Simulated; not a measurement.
Rows from a G0W0 calculation on MoS2 (2H monolayer) (G0W0 on PBEsol, plane waves, PAW; 9×9×1 mesh, 481 empty bands, screening to 90 eV), in eV. Spin-orbit coupling is left out.

```
row      Σx     Σc     Vxc     Z
  A  -16.16  -3.74  -20.68  0.72
  B  -14.91  -4.28  -19.94  0.71
  C  -19.23   0.37  -18.87  0.73
  D  -12.53  -4.38  -17.68  0.73
  E  -19.73   1.24  -18.41  0.72
  F  -13.49  -3.75  -17.90  0.73
```

Which rows are filled states and which are empty ones, and how can one tell?

Filled: C and E. Empty: A, B, D and F. The sign of Σc tells: for a filled state bare exchange, which holds its interaction with itself, lies below Vxc (Σx − Vxc is -0.4 eV or lower here) and screening gives part back as a positive Σc. For an empty state Σx lies above Vxc (+4.4 eV or more) and the Coulomb hole leaves Σc negative.

The run (G0W0, PBEsol, MoS2, 3 atoms, k-mesh 9×9×1, cutoff 420 eV, 481 empty bands, screening cutoff 90 eV, contour deformation) took 53 s on 1 × NVIDIA H100 80GB HBM3 (shared by up to 6 runs) with 3 threads of AMD EPYC 7R13 (Zen 3), shared host.

[Paths, hosts, dates, memory and timing lines, banners, echoed tables and standing remarks are left out of the program output.]

[Logs are printed without paths, hosts, clocks, repeated set-up lines and the standing remarks that a program may print on its own settings, such as how far it seeks lower states.]

[Runs of the session that timed out or met a known fault of the program may be left out.]

[Cells called generated may have been cut or substituted from an entry of the Crystallography Open Database or the Materials Project.]

[Hosts, paths, dates, database ids (printed as entryN), source tags and the programs' standing remarks are cut or masked in the printed files.]
